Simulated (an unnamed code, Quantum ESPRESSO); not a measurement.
# Work function of Pb(111), 5 layers, part 2 of 6

How much energy does it take to lift an electron out of Pb(111), 5 layers, and how far do the settings matter?

Quantum ESPRESSO 7.5; plane-wave DFT, PBE, GBRV ultrasoft pseudopotentials; cross-check by the unnamed code with PAW datasets.

So far. Step 2 (Relaxation with pw.x): The relaxation lowers the energy by 5 meV an atom. On the free atoms the largest force ends at 0.015 eV/Å.

## Step 3: Ground state

One self-consistent run gives the Fermi level and the density from which pp.x builds the potential.

Contents of scf.in:

```
&control
  prefix = 'scf'
  outdir = './out'
  pseudo_dir = './pseudo'
  calculation = 'scf'
  tprnfor = .true.
/
&system
  ibrav = 0
  nat = 5
  ntyp = 1
  ecutwfc = 40
  ecutrho = 200
  occupations = 'smearing'
  smearing = 'mv'
  degauss = 0.02
/
&electrons
  conv_thr = 1e-07
  mixing_beta = 0.4
  electron_maxstep = 120
  mixing_mode = 'local-TF'
/
ATOMIC_SPECIES
  Pb  207.2000  pb_pbe_v1.uspp.F.UPF
CELL_PARAMETERS angstrom
  3.50017856687341 0.00000000000000 0.00000000000000
  1.75008928343671 3.03124355669418 0.00000000000000
  0.00000000000000 0.00000000000000 27.43153532995459
ATOMIC_POSITIONS crystal
  Pb  0.666666666700 0.666666666700 0.287090265100
  Pb  0.000000000000 0.000000000000 0.390178821100
  Pb  0.333333333300 0.333333333300 0.500000000000
  Pb  0.666666666700 0.666666666700 0.609821178900
  Pb  0.000000000000 0.000000000000 0.712909734900
K_POINTS automatic
  12 12 1 0 0 0
```

The run is started by

```sh
$ OMP_NUM_THREADS=1 mpirun -n 4 pw.x -nk 4 -in scf.in > scf.out
```

What it wrote:

```text
[banner, memory and clock lines left out]
Program PWSCF v.7.5 starts
[citation notice left out]

[...]
Message from routine setup:
[...]
bravais-lattice index     =            0
     lattice parameter (alat)  =       6.6144  a.u.
     unit-cell volume          =    1964.0736 (a.u.)^3
     number of atoms/cell      =            5
     number of atomic types    =            1
     number of electrons       =        70.00
     number of Kohn-Sham states=           42
     kinetic-energy cutoff     =      40.0000  Ry
     charge density cutoff     =     200.0000  Ry
     scf convergence threshold =      1.0E-07
     mixing beta               =       0.4000
     number of iterations used =            8  local-TF  mixing
     Exchange-correlation= SLA  PW   PBE  PBE
                           (   1   4   3   4   0   0   0)

[...]
PseudoPot. # 1 for Pb read from file:
     ./pseudo/pb_pbe_v1.uspp.F.UPF
     Pseudo is Ultrasoft + core correction, Zval = 14.0
     Generated by new atomic code, or converted to UPF format
     Using radial grid of  899 points,  6 beta functions with:
                l(1) =   0
                l(2) =   0
                l(3) =   1
                l(4) =   1
                l(5) =   2
                l(6) =   2
     Q(r) pseudized with  6 coefficients,  rinner =    1.000   1.000   1.000
                                                       1.000   1.000

     atomic species   valence    mass     pseudopotential
     Pb               14.00   207.20000     Pb( 1.00)

     12 Sym. Ops., with inversion, found ( 6 have fractional translation)

[...]
number of k points=    19  Marzari-Vanderbilt smearing, width (Ry)=  0.0200
[...]
Dense  grid:    93719 G-vectors     FFT dimensions: (  30,  30, 240)

     Smooth grid:    66971 G-vectors     FFT dimensions: (  27,  27, 216)

     Check: negative core charge=   -0.000007

     Initial potential from superposition of free atoms

     starting charge      69.9882, renormalised to      70.0000

     negative rho (up, down):  8.393E-02 0.000E+00
     Starting wfcs are   45 randomized atomic wfcs

     Self-consistent Calculation

     iteration #  1     ecut=    40.00 Ry     beta= 0.40
     Davidson diagonalization with overlap
     ethr =  1.00E-02,  avg # of iterations =  2.7

     Threshold (ethr) on eigenvalues was too large:
     Diagonalizing with lowered threshold

     Davidson diagonalization with overlap
     ethr =  6.98E-05,  avg # of iterations =  5.2

     negative rho (up, down):  8.265E-02 0.000E+00

     total energy              =    -820.76036105 Ry
     estimated scf accuracy    <       0.05929887 Ry

     iteration #  2     ecut=    40.00 Ry     beta= 0.40
[...]
negative rho (up, down):  8.164E-02 0.000E+00

[...]
total energy              =    -820.75168970 Ry
     estimated scf accuracy    <       0.03791471 Ry

     iteration #  3     ecut=    40.00 Ry     beta= 0.40
[...]
negative rho (up, down):  8.294E-02 0.000E+00

[...]
total energy              =    -820.75524323 Ry
     estimated scf accuracy    <       0.00231765 Ry

     iteration #  4     ecut=    40.00 Ry     beta= 0.40
[...]
negative rho (up, down):  8.402E-02 0.000E+00

[...]
total energy              =    -820.75498820 Ry
     estimated scf accuracy    <       0.00185539 Ry

     iteration #  5     ecut=    40.00 Ry     beta= 0.40
[...]
negative rho (up, down):  8.247E-02 0.000E+00

[...]
total energy              =    -820.75509809 Ry
     estimated scf accuracy    <       0.00062325 Ry

     iteration #  6     ecut=    40.00 Ry     beta= 0.40
[...]
negative rho (up, down):  8.288E-02 0.000E+00

[...]
total energy              =    -820.75516965 Ry
     estimated scf accuracy    <       0.00025084 Ry

     iteration #  7     ecut=    40.00 Ry     beta= 0.40
[...]
negative rho (up, down):  8.649E-02 0.000E+00

[...]
total energy              =    -820.75533705 Ry
     estimated scf accuracy    <       0.00010710 Ry

     iteration #  8     ecut=    40.00 Ry     beta= 0.40
[...]
negative rho (up, down):  8.657E-02 0.000E+00

[...]
total energy              =    -820.75537838 Ry
     estimated scf accuracy    <       0.00001083 Ry

     iteration #  9     ecut=    40.00 Ry     beta= 0.40
[...]
negative rho (up, down):  8.604E-02 0.000E+00

[...]
total energy              =    -820.75539770 Ry
     estimated scf accuracy    <       0.00000333 Ry

     iteration # 10     ecut=    40.00 Ry     beta= 0.40
[...]
negative rho (up, down):  8.596E-02 0.000E+00

[...]
total energy              =    -820.75539849 Ry
     estimated scf accuracy    <       0.00000023 Ry

     iteration # 11     ecut=    40.00 Ry     beta= 0.40
[...]
negative rho (up, down):  8.604E-02 0.000E+00

[...]
End of self-consistent calculation

          k = 0.0000 0.0000 0.0000 (  8445 PWs)   bands (ev):

   -13.0365 -13.0319 -13.0313 -12.9984 -12.9984 -12.9772 -12.9772 -12.9759
   -12.9759 -12.9638 -12.9620 -12.9503 -12.9503 -12.9403 -12.9403 -12.8537
   -12.8537 -12.8517 -12.8517 -12.8475 -12.8475 -12.7509 -12.7509 -12.7357
   -12.7357  -7.3421  -7.0502  -6.2912  -5.2714  -4.5969   0.4990   1.8208
     3.7798   5.8628   7.2257   7.4171   8.7196   8.7556   9.9326   9.9326
    10.1536  10.1536

          k = 0.0000 0.0962 0.0000 (  8467 PWs)   bands (ev):

   -13.0298 -13.0254 -13.0251 -13.0007 -12.9829 -12.9824 -12.9821 -12.9619
   -12.9605 -12.9581 -12.9528 -12.9476 -12.9383 -12.9367 -12.9274 -12.8667
   -12.8608 -12.8567 -12.8507 -12.8470 -12.8436 -12.7590 -12.7509 -12.7460
   -12.7353  -7.2243  -6.9326  -6.1772  -5.1652  -4.4994   0.6312   1.9396
     3.8732   5.9314   7.3147   7.5183   8.5760   8.7477   8.7729   8.9571
     9.4458   9.4838

[...]
the Fermi energy is     4.1288 ev

!    total energy              =    -820.75539892 Ry
     estimated scf accuracy    <       0.00000003 Ry
     smearing contrib. (-TS)   =      -0.00098446 Ry
     internal energy E=F+TS    =    -820.75441446 Ry

     The total energy is F=E-TS. E is the sum of the following terms:
     one-electron contribution =   -3295.28143365 Ry
     hartree contribution      =    1682.93223867 Ry
     xc contribution           =    -316.84037501 Ry
     ewald contribution        =    1108.43515552 Ry

     convergence has been achieved in  11 iterations

     negative rho (up, down):  8.604E-02 0.000E+00

     Forces acting on atoms (cartesian axes, Ry/au):

     atom    1 type  1   force =     0.00000000    0.00000000   -0.00029295
     atom    2 type  1   force =     0.00000000    0.00000000    0.00058103
     atom    3 type  1   force =     0.00000000    0.00000000    0.00000000
     atom    4 type  1   force =     0.00000000   -0.00000000   -0.00058103
     atom    5 type  1   force =     0.00000000    0.00000000    0.00029295

     Total force =     0.000920     Total SCF correction =     0.000102
     SCF correction compared to forces is large: reduce conv_thr to get better values

[...]
```

The run needed 11 iterations to bring the estimated error under 1e-07 Ry; the largest force on any atom, held or free, is 0.01 eV/Å.

## Step 4: Electrostatic potential

plot_num = 11 writes the bare and Hartree potential. It leaves out exchange and correlation, which fade slowly, so it flattens close to the surface.

Contents of pot.in:

```
&inputpp
  prefix = 'scf'
  outdir = './out'
  filplot = 'pot.dat'
  plot_num = 11
/
```

The run is started by

```sh
$ OMP_NUM_THREADS=1 mpirun -n 4 pp.x -in pot.in > pot.out
```

What it wrote:

```text
[banner, memory and clock lines left out]
Program POST-PROC v.7.5 starts

          URL

     ./out/scf.save/

     IMPORTANT: XC functional enforced from input :
     Exchange-correlation= PBE
                           (   1   4   3   4   0   0   0)
     Any further DFT definition will be discarded
     Please, verify this is what you really want

     Check: negative core charge=   -0.000007

     negative rho (up, down):  8.604E-02 0.000E+00

     Calling punch_plot, plot_num =  11
     Writing data to file  pot.dat
     Message from routine chdens:
     namelist plot not found or invalid, exiting
```

This step gave:

```
work function of the upper face                                       : 3.742 eV
slope of the potential above                                          : 7.91e-4 eV/Å
upper vacuum line continued to the top atoms, over the Fermi level    : 3.738 eV
work function of the lower face                                       : 3.742 eV
slope of the potential below                                          : -5.73e-4 eV/Å
lower vacuum line continued to the bottom atoms, over the Fermi level : 3.739 eV
```

The potential energy, planar mean oscillates, so the rows of the table below give means over windows of 2.97 Å about each position, cut where the curve ends. Its maxima inside the range that stand out by 2 % of the span (Å: eV): 9.3: 1.02, 12.2: 1.61, 15.2: 1.61, 18.2: 1.02. Its minima: 7.9: -16.2, 10.7: -16.2, 13.7: -16.3, 16.7: -16.2, 19.5: -16.2.

Electrostatic potential energy of an electron; zero at the Fermi level. Potential energy, planar mean against z; means over each step:

| z (Å) | potential energy, planar mean (eV) |
| --- | --- |
| 1.49 | 3.74 |
| 4.46 | 3.67 |
| 7.42 | -5.87 |
| 10.39 | -6.38 |
| 13.36 | -6.25 |
| 16.33 | -6.22 |
| 19.30 | -6.34 |
| 22.27 | 3.39 |
| 25.24 | 3.74 |

Electrostatic potential energy in the ca plane at fractional y = 0.000, with atoms of Pb within 0.2 Å of it. With pseudopotentials it is smooth inside the atoms' cores, unlike the true potential.

Ten even steps from '0' (-67 eV) to '9' (4 eV), each cell a mean:
```
99985100279999999999999999996200158999999999
99997433689999999999999999998533579999999999
99999877899999889999998889999877899999999999
89999999999998778999988789999999999999999999
89999999999998778999987788999999999999999999
89999988999998888999998889999988999999999999
99998655799999999999999999998755689999999999
99986201479999999999999999997310268999999999
99984000169999999999999999986100058999999999
```
Columns run along c (16.0 Å, from fractional 0.31 to 0.90 of the cell; values clipped at the 3rd and 97th percentile), rows up along a (3.5 Å). Atoms in or near the plane, at fractional coordinates: Pb at (0.39, 0.00), Pb at (0.71, 0.00).

The vacuum is flat to 0.8 meV/Å, so its level is well defined. Inside the slab the curve depends on the local part of the pseudopotentials; only the vacuum level has a meaning of its own.

## Step 5: Macroscopic average

A running mean over one period damps the atomic wiggles and leaves the mean of this pseudopotential's potential.

Contents of avg.in:

```
1
pot.dat
1.0
384
3
5.4006177394
```

The run is started by

```sh
$ OMP_NUM_THREADS=1 average.x < avg.in > avg.out
```

What it wrote:

```text
[banner, memory and clock lines left out]
Program AVERAGE v.7.5 starts

          URL

     Reading header from file  pot.dat
     Reading data from file  pot.dat
     Output written to file avg.dat

[...]
```

This step gave:

| Quantity | Value |
| --- | --- |
| average.x's running mean inside the slab, on the run's own zero | -1.985 eV |
| mean potential by an exact Fourier window inside the slab, on the run's own zero | -2.003 eV |

The potential energy (planar mean) oscillates, so the rows of the table below give means over windows of 2.93 Å about each position, cut where the curve ends. Its maxima inside the range that stand out by 2 % of the span (Å: eV): 9.3: 1.04, 12.2: 1.61, 15.2: 1.61, 18.1: 1.04. Its minima: 7.9: -16.2, 10.7: -16.2, 13.7: -16.3, 16.7: -16.2, 19.6: -16.2.

Electrostatic potential energy of an electron; zero at the Fermi level; window 2.8579 Å. Potential energy against z; means over each step:

| z (Å) | planar mean (eV) | running mean (eV) |
| --- | --- | --- |
| 1.47 | 3.74 | 3.74 |
| 4.40 | 3.68 | 3.49 |
| 7.33 | -5.80 | -4.44 |
| 10.26 | -6.53 | -6.60 |
| 13.19 | -6.29 | -6.15 |
| 16.12 | -6.23 | -6.21 |
| 19.05 | -6.56 | -6.47 |
| 21.98 | 3.05 | 1.70 |
| 24.91 | 3.74 | 3.74 |

Where the running mean is not flat inside, average.x's window, rounded to the grid, doesn't match the spacings there.

## Step 6: Density by pp.x

The density shows how far the electrons spill into the vacuum.

Contents of rho.in:

```
&inputpp
  prefix = 'scf'
  outdir = './out'
  filplot = 'rho.dat'
  plot_num = 0
/
```

The run is started by

```sh
$ OMP_NUM_THREADS=1 mpirun -n 4 pp.x -in rho.in > rho.out
```

What it wrote:

```text
[banner, memory and clock lines left out]
Program POST-PROC v.7.5 starts

          URL

     ./out/scf.save/

     IMPORTANT: XC functional enforced from input :
     Exchange-correlation= PBE
                           (   1   4   3   4   0   0   0)
     Any further DFT definition will be discarded
     Please, verify this is what you really want

     Check: negative core charge=   -0.000007

     negative rho (up, down):  8.604E-02 0.000E+00

     Calling punch_plot, plot_num =   0
     Writing data to file  rho.dat
     Message from routine chdens:
     namelist plot not found or invalid, exiting
```

Numbers from this step:

| Quantity | Value |
| --- | --- |
| electrons by integration | 70.00 e |

The valence density, planar mean oscillates, so the rows of the table below give means over windows of 2.86 Å about each position, cut where the curve ends. Its maxima inside the range that stand out by 2 % of the span (Å: e/Å³): 8.0: 0.936, 10.9: 0.935, 13.8: 0.934, 16.6: 0.935, 19.4: 0.936. Its minima: 9.3: 0.110, 12.2: 0.0877, 15.2: 0.0877, 18.2: 0.110.

Mean over planes. Table of valence density, planar mean by z; means over each step:

z (Å), valence density, planar mean (e/Å³) and a bar:
```
     1.43      0.000 
     4.29      0.001 
     7.15      0.416 ###########################
    10.01      0.465 ##############################
    12.87      0.439 ############################
    15.73      0.428 ###########################
    18.59      0.469 ##############################
    21.45      0.088 ######
    24.31      0.000
```

Valence density in the ca plane at fractional y = 0.000, with atoms of Pb within 0.2 Å of it. It is the smooth field of the valence electrons, not physical close to the nuclei.

Ten steps, logarithmic in the rise over the least value, from '0' (0.0 e/Å³) to '9' (4.8 e/Å³), each cell a mean:
```
22247999853222222111112222236999964100000000
22235788642222332211123332234688753100000000
32223455432223443222234433223455432100000000
43222233222234554322345543222233221000000000
43222222221234554322345553222222211000000000
43223344322233444322234443222344321000000000
32234677532223333211223332224577642100000000
22246899853222222111122222235899863100000000
22247969963212222111112222236987974200000000
```
Columns run along c (16.0 Å, from fractional 0.31 to 0.90 of the cell), rows up along a (3.5 Å). Atoms in or near the plane, at fractional coordinates: Pb at (0.39, 0.00), Pb at (0.71, 0.00).

The density integrates to 70.000 electrons, as the 70 of the input ask.

[end of part 2 of 6]

[Logs are printed without paths, hosts, clocks, repeated set-up lines and the standing remarks that a program may print on its own settings, such as how far it seeks lower states.]

[Hosts, paths, dates, database ids (printed as entryN), source tags and the programs' standing remarks are cut or masked in the printed files.]

[Maps of the electrostatic potential energy from the unnamed code leave out the sawtooth potential of an applied field or a dipole correction, so their vacuum need not be flat; planar profiles and work functions include it.]
